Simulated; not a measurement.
# InCl3 bilayer (AB) in a perpendicular field

What dipole does a perpendicular field induce in the InCl3 bilayer (AB), and does the gap follow? A positive field points along +c.

Main program and level: unnamed code; plane-wave DFT, PBE-D3(BJ), built-in PAW.

## (1) Set-up

The cell holds 16 atoms: 12 Cl and 4 In. Its edges and angles: a = 6.052 Å, b = 6.052 Å, c = 48.219 Å, α = 90.0°, β = 90.0°, γ = 120.0°. Regions: layer 1: InCl3, 8 atoms (6 Cl and 2 In); layer 2: InCl3, 8 atoms (6 Cl and 2 In). Vacuum lies along c.

## (2) Relaxation

The starting cell is a guess, so the in-plane lattice and the atoms are relaxed first, with the slab cut off from its images along the normal.

Input file input.yaml:

```yaml
crystal:
  lattice:
    - [6.0515, 0.0, 0.0]
    - [-3.02575, 5.240752731, 0.0]
    - [0.0, 0.0, 48.2189679999]
  atoms:
    - { symbol: Cl, position: [0.64, 0.0, 0.410626789] }
    - { symbol: Cl, position: [0.0, 0.64, 0.410626789] }
    - { symbol: Cl, position: [0.36, 0.36, 0.410626789] }
    - { symbol: In, position: [0.3333333333, 0.6666666667, 0.4392408813] }
    - { symbol: In, position: [0.6666666667, 0.3333333333, 0.4392408813] }
    - { symbol: Cl, position: [0.36, 0.0, 0.4678549736] }
    - { symbol: Cl, position: [0.0, 0.36, 0.4678549736] }
    - { symbol: Cl, position: [0.64, 0.64, 0.4678549736] }
    - { symbol: Cl, position: [0.3066666667, 0.3333333333, 0.5321450264] }
    - { symbol: Cl, position: [0.6666666667, 0.9733333333, 0.5321450264] }
    - { symbol: Cl, position: [0.0266666667, 0.6933333333, 0.5321450264] }
    - { symbol: In, position: [0.0, 0.0, 0.5607591187] }
    - { symbol: In, position: [0.3333333333, 0.6666666667, 0.5607591187] }
    - { symbol: Cl, position: [0.0266666667, 0.3333333333, 0.589373211] }
    - { symbol: Cl, position: [0.6666666667, 0.6933333333, 0.589373211] }
    - { symbol: Cl, position: [0.3066666667, 0.9733333333, 0.589373211] }
  periodic: [true, true, false]
kpoints:
  mp_grid: { grid: [6, 6, 1] }
hamiltonian:
  xc: pbe
  dispersion: d3bj
scf:
  occupations: { method: fermi_dirac, width: 0.05 }
  convergence: { dr2_threshold: 1.0e-09 }
relax:
  f_tol: 0.004
  max_steps: 90
  cell: {}
output:
  write_potential: true
  write_density: true
  volumetric_format: npy
```

Started as:

```bash
$ dft run input.yaml --threads 4 --pin off --max-ram 12288MiB --backend cpu --events-out ev --progress --plain --runs-dir out
```

Planned after this: single point, field 0, start network; single point, field 0.1 V/Å; single point, field -0.1 V/Å; single point, field 0.5 V/Å; single point, field -0.3 V/Å; response, atoms held; field on, atoms free, field 0.1 V/Å; relaxing in the field, field -0.1 V/Å; response, atoms relaxed; A changed input; the same run with other settings. Settings of the main run: cutoff 420 eV, 12×12×1 k-mesh, Fermi-Dirac occupations, smearing width 0.05 eV, 2 layers, stack InCl3 bilayer (AB), PAW set soft 2.

Before running: what should come out for the gap without field; and equivalent conductor thickness, atoms held?

The induced dipole equals that of a perfect conductor 8.01 Å thick, while the outer atoms lie 8.91 Å apart; an out-of-plane ε follows only once a thickness t is chosen, by 1 − 1/ε = 8.01 Å / t. The gap goes from 3.69 eV to 2.76 eV at 0.5 V/Å. In a field the lowest empty level of a wide-gap layer can be a state in the vacuum, whose place depends on the cell. Letting the atoms follow the field adds 0.81 Å to the equivalent conductor thickness: the ionic part of the response.

* gap without field: 3.69 eV
* ionisation energy, upper face: 8.15 eV
* electron affinity, upper face: 4.46 eV
* equivalent conductor thickness, atoms held: 8.01 Å
* equivalent conductor thickness, atoms relaxed: 8.82 Å

With the field reversed the gap is 3.20 eV at -0.3 V/Å. Semilocal functionals give gaps that are too small, and excitons are not included. Spin-orbit coupling is left out, which matters for the bands of elements this heavy.

Wall times in the study that this comes from, which may hold more runs than are used here (PBE-D3(BJ), InCl3, 16 atoms), all on 4 threads of Arm Neoverse V1, shared host:

| run | k-mesh | cutoff | runs | wall time |
| --- | --- | --- | --- | --- |
| cell relaxation | 6×6×1 | 420 eV | 1 | 2.4 min |
| SCF, bands and DOS | 12×12×1 | 420 eV | 2 | 2.9 to 3.2 min each |
| SCF and bands | 12×12×1 | 420 eV | 3 | 2.5 to 2.8 min each |
| relaxation of atoms | 6×6×1 | 420 eV | 2 | 77 to 78 s each |
| SCF and bands (altered settings) | 12×12×1 | 420 eV | 1 | 2.5 min |
| SCF and bands (ended with an error) | 12×12×1 | – | 1 | 0.05 s |

[Logs are printed without paths, hosts, clocks, repeated set-up lines and the standing remarks that a program may print on its own settings, such as how far it seeks lower states.]

[Hosts, paths, dates, database ids (printed as entryN), source tags and the programs' standing remarks are cut or masked in the printed files.]

[Maps of the electrostatic potential energy from the program leave out the sawtooth potential of an applied field or a dipole correction, so their vacuum need not be flat; planar profiles and work functions include it.]
